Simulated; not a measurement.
**Mo(100) / 3 layers NaF / Mo(100): current against voltage**

Aim: the current through Mo(100) / 3 layers NaF / Mo(100) against voltage, with the density solved under bias.

Method: plane-wave DFT, PBE+D3(BJ), PAW files; relaxation of a short slab with its lowest layers held; PAW set soft_1, in the first sound run; inputs show where later runs differ.

## 1. Set-up

The cell holds 14 atoms: 8 Mo, 3 F and 3 Na. Its edges and angles: a = 3.147 Å, b = 3.147 Å, c = 35.066 Å, α = 90.0°, β = 90.0°, γ = 90.0°. It derives from NaF and Mo. Vacuum lies along c.

## 2. Relaxing the junction's middle

The distances at the junction aren't known in advance. A short slab of four layers a side finds them cheaply; its lowest layers are held. D3(BJ) dispersion is added in case the barrier binds weakly; it also acts between the metal's atoms, where it tends to overbind.

input.yaml

```yaml
crystal:
  lattice:
    - [3.147, 0.0, 0.0]
    - [0.0, 3.147, 0.0]
    - [0.0, 0.0, 35.0660333354]
  atoms:
    - { symbol: Mo, position: [0.5, 0.5, 0.1711057519] }
    - { symbol: Mo, position: [0.0, 0.0, 0.2159782353] }
    - { symbol: Mo, position: [0.5, 0.5, 0.2608507188] }
    - { symbol: Mo, position: [0.0, 0.0, 0.3057232022] }
    - { symbol: F, position: [0.0, 0.0, 0.3884243156] }
    - { symbol: Na, position: [0.5, 0.5, 0.3884243156] }
    - { symbol: F, position: [0.5, 0.5, 0.457223562] }
    - { symbol: Na, position: [0.0, 0.0, 0.457223562] }
    - { symbol: F, position: [0.0, 0.0, 0.5260228084] }
    - { symbol: Na, position: [0.5, 0.5, 0.5260228084] }
    - { symbol: Mo, position: [0.0, 0.0, 0.6087239218] }
    - { symbol: Mo, position: [0.5, 0.5, 0.6535964053] }
    - { symbol: Mo, position: [0.0, 0.0, 0.6984688887] }
    - { symbol: Mo, position: [0.5, 0.5, 0.7433413722] }
kpoints:
  mp_grid: { grid: [8, 8, 1] }
hamiltonian:
  xc: pbe
  dispersion: d3bj
  pseudopotentials: { kind: paw, paw: { folder: soft_1 } }
scf:
  occupations: { method: fermi_dirac, width: 0.1 }
relax:
  f_tol: 0.03
  max_steps: 80
  constraints: [{ sites: [0, 1] }]
output:
  write_potential: true
  write_density: true
  volumetric_format: npy
```

Run with:

```bash
$ dft run input.yaml --threads 4 --pin off --max-ram 15360MiB --backend cpu --events-out ev --progress --plain --runs-dir out
```

Numbers of over 12 decimals in the logs are rounded to 6 here.

Log:

```text
Warning: crystal.symmetry: narrowed to the stabiliser of the relax constraints — unitary ops 16 → 8; lowered at sites 0, 1, 12, 13 (the operations that carried what is held of a site onto what its image site leaves free; the constrained walk keeps no symmetry that its constraints do not admit)
Engine: dft, aarch64-unknown-linux-gnu
Pseudopotentials: kind: paw
Pseudopotential: Mo, paw, valence charge 14, recommended cutoff 420 eV (normal), soft_1/Mo.paw
Pseudopotential: F, paw, valence charge 7, recommended cutoff 420 eV (normal), soft_1/F.paw
Pseudopotential: Na, paw, valence charge 9, recommended cutoff 420 eV (normal), soft_1/Na.paw
Functional definition: PBE
  parameter kappa = 0.804
  parameter beta = 0.066725
  exchange = pbe_x(kappa = kappa, mu = beta*pi^2/3)
  correlation = pbe_c(beta = beta)
Crystal: 14 atoms, lattice volume = 347.280 Å³
Basis set: ecut = 420 eV, 6861 PW (Γ), exchange–correlation on 48×48×480 points (8 copies of the dense FFT grid, shifted against one another)
Bands: 96, of which v1, the nominal top of the filled ones, is band 80 counted from 1 (79 counted from 0)
Symmetry: 8 space group operations
k-points: 15 of 64
Non-local potential: Mo, projectors of the file, l = 0: 3, l = 1: 2, l = 2: 2, l = 3: 1
Non-local potential: F, projectors of the file, l = 0: 2, l = 1: 2, l = 2: 1
Non-local potential: Na, projectors of the file, l = 0: 3, l = 1: 2, l = 2: 1
PAW form: soft (Blöchl's): semilocal exchange-correlation on the pseudo side does not see the compensation charge
PAW one-centre angular grid: Mo, 590 points (default); XC on 64 Gauss nodes
PAW one-centre angular grid: F, 110 points (default); XC on 64 Gauss nodes
PAW one-centre angular grid: Na, 110 points (default); XC on 64 Gauss nodes
Initial density: superposition of atomic densities (neutral atoms: chi_scale 0, normalization atom)
Initial wavefunctions: pseudopotential atomic-orbital guess
Functional: x = pbe(κ = 0.804, μ = 0.219515), c = pbe(β = 0.066725)
SCF iter   1: F=—  HF=-46548.036714 eV  |F-HF|=—  |Δ(HF+E_count)|=         —  Δρ=8.57e-2  dr2=7.19e1  ethr=3.10e-3  ⟨swp⟩=7.5  Hψ=5501  notcnv=0
preconditioner: auto → LDOS  [metal: Δε(μ)=0.023 eV  Ē_g=5.971 eV  σ=0.100 eV  W_gap=0.06  n_scr=86 (ndim 8)  ℏωp=16.2 eV  f_vac=0.329  D(μ)=8.03/eV (n_scr^D=42)  β→1.0]
SCF iter   2: F=—  HF=-46547.241026 eV  |F-HF|=—  |Δ(HF+E_count)|=   7.96e-1  Δρ=1.10e-1  dr2=1.05e2  ethr=3.10e-3  ⟨swp⟩=4.0  Hψ=4200  notcnv=0
SCF iter   3: F=—  HF=-46537.493683 eV  |F-HF|=—  |Δ(HF+E_count)|=    9.75e0  Δρ=1.51e-2  dr2=9.63e-1  ethr=3.10e-3  ⟨swp⟩=3.1  Hψ=3695  notcnv=0  defer=1
SCF iter   4: F=—  HF=-46537.439364 eV  |F-HF|=—  |Δ(HF+E_count)|=   5.43e-2  Δρ=7.37e-3  dr2=1.58e-1  ethr=6.02e-4  ⟨swp⟩=2.1  Hψ=2549  notcnv=0
SCF iter   5: F=—  HF=-46537.423751 eV  |F-HF|=—  |Δ(HF+E_count)|=   1.56e-2  Δρ=3.05e-3  dr2=7.63e-2  ethr=9.85e-5  ⟨swp⟩=2.1  Hψ=2144  notcnv=0
SCF iter   6: F=—  HF=-46537.422112 eV  |F-HF|=—  |Δ(HF+E_count)|=   1.64e-3  Δρ=1.07e-3  dr2=1.26e-2  ethr=4.77e-5  ⟨swp⟩=2.0  Hψ=1761  notcnv=0
SCF iter   7: F=—  HF=-46537.422541 eV  |F-HF|=—  |Δ(HF+E_count)|=   4.28e-4  Δρ=3.36e-4  dr2=1.73e-3  ethr=7.89e-6  ⟨swp⟩=2.0  Hψ=1957  notcnv=0
SCF iter   8: F=—  HF=-46537.422590 eV  |F-HF|=—  |Δ(HF+E_count)|=   4.91e-5  Δρ=2.02e-4  dr2=5.51e-4  ethr=1.08e-6  ⟨swp⟩=2.0  Hψ=1887  notcnv=0
SCF iter   9: F=—  HF=-46537.422597 eV  |F-HF|=—  |Δ(HF+E_count)|=   7.85e-6  Δρ=5.01e-5  dr2=4.86e-5  ethr=3.45e-7  ⟨swp⟩=2.0  Hψ=1906  notcnv=0
SCF iter  10: F=-46537.422600 eV  HF=-46537.422601 eV  |F-HF|=3.66e-7  |Δ(HF+E_count)|=   3.30e-6  Δρ=1.77e-5  dr2=2.41e-6  ethr=1.41e-8  ⟨swp⟩=11.5  Hψ=11765  notcnv=0
SCF 1 converged in 10 iterations: F = -46537.422600 eV  dr2 = 2.41e-6
  greatest PAW one-centre occupation: 0.999 electrons in one spin orbital (limit 2), on the Na atom at site 7 (counted from 0), in its partial waves of l = 0
relax step   1: F+E_penalty+E_count = -46537.42260041 eV  Δ(F+E_penalty+E_count) = +0.000e0 eV  max|allowed force component| = 1.663e0 eV/Å  Δτ_max = 0.0000 Å  (10 SCF iters, dr2 threshold 2.25e-5 eV, accepted)
Initial density: handed on by an earlier stage of this run
Initial wavefunctions: those handed on with the density
iter 1 solved again at ethr=2.22e-3 eV; its pass at ethr=3.10e-3 eV (dr2=3.56e0 eV) is discarded
SCF iter   1: F=—  HF=-46537.960745 eV  |F-HF|=—  |Δ(HF+E_count)|=         —  Δρ=1.34e-2  dr2=3.68e0  ethr=2.22e-3  ⟨swp⟩=1.0  Hψ=4971  notcnv=0
preconditioner: auto → LDOS  [metal: Δε(μ)=0.017 eV  Ē_g=4.744 eV  σ=0.100 eV  W_gap=0.04  n_scr=86 (ndim 8)  ℏωp=16.2 eV  f_vac=0.342  D(μ)=9.11/eV (n_scr^D=60)  β→1.0]
SCF iter   2: F=—  HF=-46537.928268 eV  |F-HF|=—  |Δ(HF+E_count)|=   3.25e-2  Δρ=5.39e-3  dr2=3.20e-1  ethr=2.22e-3  ⟨swp⟩=2.1  Hψ=1825  notcnv=0
SCF iter   3: F=—  HF=-46537.912312 eV  |F-HF|=—  |Δ(HF+E_count)|=   1.60e-2  Δρ=2.92e-3  dr2=7.31e-2  ethr=2.00e-4  ⟨swp⟩=2.1  Hψ=2208  notcnv=0
SCF iter   4: F=—  HF=-46537.905939 eV  |F-HF|=—  |Δ(HF+E_count)|=   6.37e-3  Δρ=4.93e-4  dr2=9.69e-4  ethr=4.57e-5  ⟨swp⟩=2.0  Hψ=1885  notcnv=0
SCF iter   5: F=—  HF=-46537.906100 eV  |F-HF|=—  |Δ(HF+E_count)|=   1.61e-4  Δρ=2.82e-4  dr2=4.99e-4  ethr=6.06e-7  ⟨swp⟩=2.1  Hψ=2141  notcnv=0
SCF iter   6: F=—  HF=-46537.906146 eV  |F-HF|=—  |Δ(HF+E_count)|=   4.63e-5  Δρ=1.12e-4  dr2=8.64e-5  ethr=6.25e-8  ⟨swp⟩=11.2  Hψ=13524  notcnv=0
SCF iter   7: F=-46537.906155 eV  HF=-46537.906154 eV  |F-HF|=5.68e-7  |Δ(HF+E_count)|=   8.28e-6  Δρ=3.14e-5  dr2=3.83e-6  ethr=5.40e-8  ⟨swp⟩=12.1  Hψ=13532  notcnv=0
SCF 2 converged in 7 iterations: F = -46537.906155 eV  dr2 = 3.83e-6
relax step   2: F+E_penalty+E_count = -46537.90615502 eV  Δ(F+E_penalty+E_count) = -4.836e-1 eV  max|allowed force component| = 6.070e-1 eV/Å  Δτ_max = 0.1946 Å  (7 SCF iters, dr2 threshold 1.00e-4 eV, accepted)
SCF iter   1: F=—  HF=-46538.425107 eV  |F-HF|=—  |Δ(HF+E_count)|=         —  Δρ=2.46e-2  dr2=1.80e1  ethr=3.10e-3  ⟨swp⟩=5.1  Hψ=3390  notcnv=0
preconditioner: auto → LDOS  [metal: Δε(μ)=0.070 eV  Ē_g=4.719 eV  σ=0.100 eV  W_gap=0.17  n_scr=86 (ndim 8)  ℏωp=16.2 eV  f_vac=0.348  D(μ)=8.63/eV (n_scr^D=50)  β→1.0]
SCF iter   2: F=—  HF=-46538.235919 eV  |F-HF|=—  |Δ(HF+E_count)|=   1.89e-1  Δρ=1.65e-2  dr2=5.08e0  ethr=3.10e-3  ⟨swp⟩=2.1  Hψ=2039  notcnv=0
SCF iter   3: F=—  HF=-46538.056374 eV  |F-HF|=—  |Δ(HF+E_count)|=   1.80e-1  Δρ=4.83e-3  dr2=3.71e-1  ethr=3.10e-3  ⟨swp⟩=2.1  Hψ=1923  notcnv=0
SCF iter   4: F=—  HF=-46538.041603 eV  |F-HF|=—  |Δ(HF+E_count)|=   1.48e-2  Δρ=7.20e-4  dr2=5.09e-3  ethr=2.32e-4  ⟨swp⟩=1.7  Hψ=1745  notcnv=0
SCF iter   5: F=—  HF=-46538.041322 eV  |F-HF|=—  |Δ(HF+E_count)|=   2.81e-4  Δρ=2.94e-4  dr2=7.36e-4  ethr=3.18e-6  ⟨swp⟩=2.1  Hψ=2172  notcnv=0
SCF iter   6: F=—  HF=-46538.041385 eV  |F-HF|=—  |Δ(HF+E_count)|=   6.24e-5  Δρ=1.63e-4  dr2=1.07e-4  ethr=4.60e-7  ⟨swp⟩=2.0  Hψ=2139  notcnv=0
SCF iter   7: F=-46538.041375 eV  HF=-46538.041384 eV  |F-HF|=9.01e-6  |Δ(HF+E_count)|=   3.94e-7  Δρ=7.54e-5  dr2=2.05e-5  ethr=1.44e-8  ⟨swp⟩=10.9  Hψ=13087  notcnv=0
SCF 3 converged in 7 iterations: F = -46538.041375 eV  dr2 = 2.05e-5
relax step   3: F+E_penalty+E_count = -46538.04137523 eV  Δ(F+E_penalty+E_count) = -1.352e-1 eV  max|allowed force component| = 2.553e-1 eV/Å  Δτ_max = 0.1992 Å  (7 SCF iters, dr2 threshold 2.30e-5 eV, accepted)
[... from here on, the SCF cycles and remarks between the steps are left out ...]
relax step   4: F+E_penalty+E_count = -46538.16095624 eV  Δ(F+E_penalty+E_count) = -1.196e-1 eV  max|allowed force component| = 1.947e-1 eV/Å  Δτ_max = 0.1950 Å  (8 SCF iters, dr2 threshold 8.69e-6 eV, accepted)
relax step   5: F+E_penalty+E_count = -46538.22630683 eV  Δ(F+E_penalty+E_count) = -6.535e-2 eV  max|allowed force component| = 1.891e-1 eV/Å  Δτ_max = 0.1901 Å  (8 SCF iters, dr2 threshold 6.71e-6 eV, accepted)
relax step   6: F+E_penalty+E_count = -46538.30330295 eV  Δ(F+E_penalty+E_count) = -7.700e-2 eV  max|allowed force component| = 1.663e-1 eV/Å  Δτ_max = 0.1938 Å  (8 SCF iters, dr2 threshold 2.08e-5 eV, accepted)
relax step   7: F+E_penalty+E_count = -46538.34891794 eV  Δ(F+E_penalty+E_count) = -4.561e-2 eV  max|allowed force component| = 1.093e-1 eV/Å  Δτ_max = 0.1955 Å  (7 SCF iters, dr2 threshold 2.14e-5 eV, accepted)
relax step   8: F+E_penalty+E_count = -46538.38970875 eV  Δ(F+E_penalty+E_count) = -4.079e-2 eV  max|allowed force component| = 1.626e-1 eV/Å  Δτ_max = 0.1944 Å  (8 SCF iters, dr2 threshold 5.15e-6 eV, accepted)
relax step   9: F+E_penalty+E_count = -46538.42341309 eV  Δ(F+E_penalty+E_count) = -3.370e-2 eV  max|allowed force component| = 1.432e-1 eV/Å  Δτ_max = 0.1950 Å  (8 SCF iters, dr2 threshold 1.14e-5 eV, accepted)
relax step  10: F+E_penalty+E_count = -46538.46255130 eV  Δ(F+E_penalty+E_count) = -3.914e-2 eV  max|allowed force component| = 1.084e-1 eV/Å  Δτ_max = 0.1934 Å  (8 SCF iters, dr2 threshold 1.59e-5 eV, accepted)
relax step  11: F+E_penalty+E_count = -46538.48069371 eV  Δ(F+E_penalty+E_count) = -1.814e-2 eV  max|allowed force component| = 9.975e-2 eV/Å  Δτ_max = 0.1927 Å  (8 SCF iters, dr2 threshold 6.74e-6 eV, accepted)
relax step  12: F+E_penalty+E_count = -46538.48189328 eV  Δ(F+E_penalty+E_count) = -1.200e-3 eV  max|allowed force component| = 9.998e-2 eV/Å  Δτ_max = 0.0601 Å  (6 SCF iters, dr2 threshold 5.70e-6 eV, accepted)
relax step  13: F+E_penalty+E_count = -46538.48372392 eV  Δ(F+E_penalty+E_count) = -1.831e-3 eV  max|allowed force component| = 4.203e-3 eV/Å  Δτ_max = 0.0217 Å  (5 SCF iters, dr2 threshold 8.46e-6 eV, accepted)
iter 1 solved again at ethr=3.26e-9 eV; its pass at ethr=3.10e-3 eV (dr2=5.21e-6 eV) is discarded
SCF iter   1: F=—  HF=-46538.483543 eV  |F-HF|=—  |Δ(HF+E_count)|=         —  Δρ=3.01e-5  dr2=5.21e-6  ethr=3.26e-9  ⟨swp⟩=1.2  Hψ=3497  notcnv=0
preconditioner: auto → LDOS  [metal: Δε(μ)=0.032 eV  Ē_g=5.196 eV  σ=0.100 eV  W_gap=0.08  n_scr=86 (ndim 8)  ℏωp=16.2 eV  f_vac=0.384  D(μ)=9.49/eV (n_scr^D=68)  β→1.0]
SCF iter   2: F=—  HF=-46538.483728 eV  |F-HF|=—  |Δ(HF+E_count)|=   1.85e-4  Δρ=5.09e-5  dr2=6.10e-6  ethr=3.26e-9  ⟨swp⟩=3.0  Hψ=2656  notcnv=0
SCF iter   3: F=—  HF=-46538.483727 eV  |F-HF|=—  |Δ(HF+E_count)|=   1.36e-6  Δρ=1.39e-5  dr2=4.19e-7  ethr=3.26e-9  ⟨swp⟩=2.6  Hψ=1836  notcnv=0
SCF iter   4: F=-46538.483727 eV  HF=-46538.483727 eV  |F-HF|=4.78e-8  |Δ(HF+E_count)|=   8.75e-9  Δρ=5.61e-6  dr2=7.43e-8  ethr=6.25e-11  ⟨swp⟩=9.1  Hψ=10980  notcnv=0
SCF 14 converged in 4 iterations: F = -46538.483727 eV  dr2 = 7.43e-8
relax step  14: F+E_penalty+E_count = -46538.48372689 eV  Δ(F+E_penalty+E_count) = -2.968e-6 eV  max|allowed force component| = 4.273e-3 eV/Å  Δτ_max = 0.0000 Å  (4 SCF iters, accepted)
NSCF: frozen V_eff on 15 k-points
the band table was solved once a step of the walk had ended and its energy, with any forces and stress, was formed, with the checks that follow a solve (6075 applications of the Hamiltonian). They found nothing against the state; the energy, forces and stress were not computed again (output.eigenvalues in the input reference)
WARN: The output density's exchange-correlation potential varies sharply where the density is thin. Do not read a vacuum level from v_tot or v_xc, or from such a field of the output density. On a cell that repeats whose density bears no net charge and no dipole along the vacuum's axis use v_es (v_loc + v_h of the components); under efield.dipole_correction with no amplitude use v_es + v_field, which holds any externa [...]
SCF converged after 4 iterations
Free energy (F): -46538.483727 eV
Harris-Foulkes:  -46538.483727 eV  (|F-HF|=4.78e-8)
Internal energy: -46538.162040 eV  (E = F + TS)
E sigma→0 (E₀):  -46538.322883 eV
Entropy (-TS):   -0.321687 eV (-22.978 meV/atom)
Fermi energy:    7.277903 eV
--- Per-component energies (eV) ---
  E_band       = -2598.664347
  E_kinetic    = 4315.993848
  E_local      = -235202.569307  (includes V_loc(G=0)·N_el)
  E_nonlocal   = 2295.177696
  E_hartree    = 114991.939664
  E_xc         = -1750.020580
  E_vxc        = -2193.871628  (∫ρ·V_xc dr)
  E_paw        = -27193.007992  (= ΣΔE_a)
  E_vpaw       = -1797.260794  (= ΣTr[D̂ρ^β])
  E_aug_tail   = 0.002412  (compensation charges beyond the density's cutoff)
  E_ewald      = 96009.765883
  E_disp       = -5.443666  (pairwise vdW)
  E_smearing   = -0.321687  (= −TS)
  E_closure    = 0.000000  (closes the sum)
  Σ components = -46538.483727   (vs F -46538.483727, Δ=0.00e0)
--- Forces (eV/Å), atoms counted from 1 ---
  atom   1  Mo     0.00000000    -0.00000000     1.72000449
  atom   2  Mo    -0.00000000     0.00000000    -1.73168387
  atom   3  Mo     0.00000000     0.00000000     0.00095223
  atom   4  Mo     0.00000000    -0.00000000     0.00012232
  atom   5  F      0.00000000     0.00000000     0.00427325
  atom   6  Na     0.00000000     0.00000000     0.00246020
  atom   7  F     -0.00000000     0.00000000    -0.00280004
  atom   8  Na     0.00000000     0.00000000     0.00193068
  atom   9  F      0.00000000     0.00000000     0.00299765
  atom  10  Na     0.00000000     0.00000000     0.00257645
  atom  11  Mo     0.00000000    -0.00000000     0.00024776
  atom  12  Mo    -0.00000000     0.00000000    -0.00161766
  atom  13  Mo    -0.00000000    -0.00000000    -0.00230373
  atom  14  Mo     0.00000000    -0.00000000     0.00286054
  max |Σ_I F_I| component: 2.03e-5 eV/Å
--- Band table (eV; the first three rows and the last of 15) ---
  k-point 0: bands = [... 76 lower, 6.9646, 6.9964, 7.0318, 7.0318, 7.2058, 7.2382, 7.2942, 7.7860, ... 12 higher]
  k-point 1: bands = [... 76 lower, 6.9984, 7.0030, 7.1000, 7.1305, 7.1494, 7.3970, 7.4105, 7.6340, ... 12 higher]
  k-point 2: bands = [... 76 lower, 6.5603, 6.8805, 6.9165, 6.9569, 7.0962, 7.0991, 8.0212, 8.1441, ... 12 higher]
  k-point 14: bands = [... 76 lower, 8.6864, 8.6864, 8.8134, 8.8134, 8.8839, 8.9844, 9.2417, 9.2460, ... 12 higher]
--- Relaxed structure (14 steps of the walk, 14 accepted, 0 SCFs on fresh bases) ---
  F+E_penalty+E_count = -46538.48372689 eV   max|allowed force component| = 4.273e-3 eV/Å
  atoms:
    - { symbol: Mo, position: [0.5, 0.5, 0.171106] }
    - { symbol: Mo, position: [0.0, 0.0, 0.215978] }
    - { symbol: Mo, position: [0.5, 0.5, 0.262227] }
    - { symbol: Mo, position: [-9.01789407187986e-18, 0, 0.301558] }
    - { symbol: F, position: [-4.200688612376008e-17, 0, 0.369021] }
    - { symbol: Na, position: [0.5, 0.5, 0.367293] }
    - { symbol: F, position: [0.5, 0.5, 0.435114] }
    - { symbol: Na, position: [-4.7744141399371374e-17, 0, 0.435170] }
    - { symbol: F, position: [-5.36595177447313e-17, 0, 0.501237] }
    - { symbol: Na, position: [0.5, 0.5, 0.503018] }
    - { symbol: Mo, position: [-8.642604240667703e-17, 0, 0.568802] }
    - { symbol: Mo, position: [0.5, 0.5, 0.607235] }
    - { symbol: Mo, position: [-9.190204493446603e-17, 0, 0.656018] }
    - { symbol: Mo, position: [0.5, 0.5, 0.694500] }
```

It took 3.3 min on 4 threads of Arm Neoverse V1, shared host; peak memory 1.2 GiB.

This run has no spin polarisation, although Mo can carry a moment.

The steps of the relaxation:

| step | energy less that of the first step (eV) | largest force component (eV/Å) |
| --- | --- | --- |
| 1 | 0.0000 | 1.6625 |
| 2 | -0.4836 | 0.6070 |
| 3 | -0.6188 | 0.2553 |
| 4 | -0.7384 | 0.1947 |
| 5 | -0.8037 | 0.1891 |
| 6 | -0.8807 | 0.1663 |
| 7 | -0.9263 | 0.1093 |
| 8 | -0.9671 | 0.1626 |
| 9 | -1.0008 | 0.1432 |
| 10 | -1.0400 | 0.1084 |
| 11 | -1.0581 | 0.0998 |
| 12 | -1.0593 | 0.1000 |
| 13 | -1.0611 | 0.0042 |
| 14 | -1.0611 | 0.0043 |

The atoms that moved most (Å):

| atom | dx | dy | dz | length |
| --- | --- | --- | --- | --- |
| Mo14 | 0.000 | 0.000 | -1.713 | 1.713 |
| Mo12 | 0.000 | 0.000 | -1.626 | 1.626 |
| Mo13 | 0.000 | 0.000 | -1.489 | 1.489 |
| Mo11 | 0.000 | 0.000 | -1.400 | 1.400 |
| F9 | 0.000 | 0.000 | -0.869 | 0.869 |
| Na10 | 0.000 | 0.000 | -0.807 | 0.807 |
| F7 | 0.000 | 0.000 | -0.775 | 0.775 |
| Na8 | 0.000 | 0.000 | -0.773 | 0.773 |

The relaxed structure:

```cif
data_structure
_symmetry_space_group_name_H-M 'P 1'
_symmetry_Int_Tables_number 1
_cell_length_a 3.1470
_cell_length_b 3.1470
_cell_length_c 35.0660
_cell_angle_alpha 90.000
_cell_angle_beta 90.000
_cell_angle_gamma 90.000
_cell_volume 347.28
loop_
_atom_site_label
_atom_site_type_symbol
_atom_site_fract_x
_atom_site_fract_y
_atom_site_fract_z
_atom_site_occupancy
Mo1 Mo 0.50000 0.50000 0.17111 1
Mo2 Mo 0.00000 0.00000 0.21598 1
Mo3 Mo 0.50000 0.50000 0.26223 1
Mo4 Mo 0.00000 0.00000 0.30156 1
F5 F 0.00000 0.00000 0.36902 1
Na6 Na 0.50000 0.50000 0.36729 1
F7 F 0.50000 0.50000 0.43511 1
Na8 Na 0.00000 0.00000 0.43517 1
F9 F 0.00000 0.00000 0.50124 1
Na10 Na 0.50000 0.50000 0.50302 1
Mo11 Mo 0.00000 0.00000 0.56880 1
Mo12 Mo 0.50000 0.50000 0.60724 1
Mo13 Mo 0.00000 0.00000 0.65602 1
Mo14 Mo 0.50000 0.50000 0.69450 1
```

This step gave:

```
free energy             : -46538.4837 eV
energy at zero smearing : -46538.3229 eV
Fermi energy            : 7.278 eV
```

One spacing between layers goes from 2.90 Å at the start to 2.31 Å. The largest force component on a free atom ends at 0.0043 eV/Å, under the tolerance of 0.03, after 14 steps.

(Continued in part 2 of 2.)

[Logs are printed without paths, hosts, clocks, repeated set-up lines and the standing remarks that a program may print on its own settings, such as how far it seeks lower states.]

[Hosts, paths, dates, database ids (printed as entryN), source tags and the programs' standing remarks are cut or masked in the printed files.]
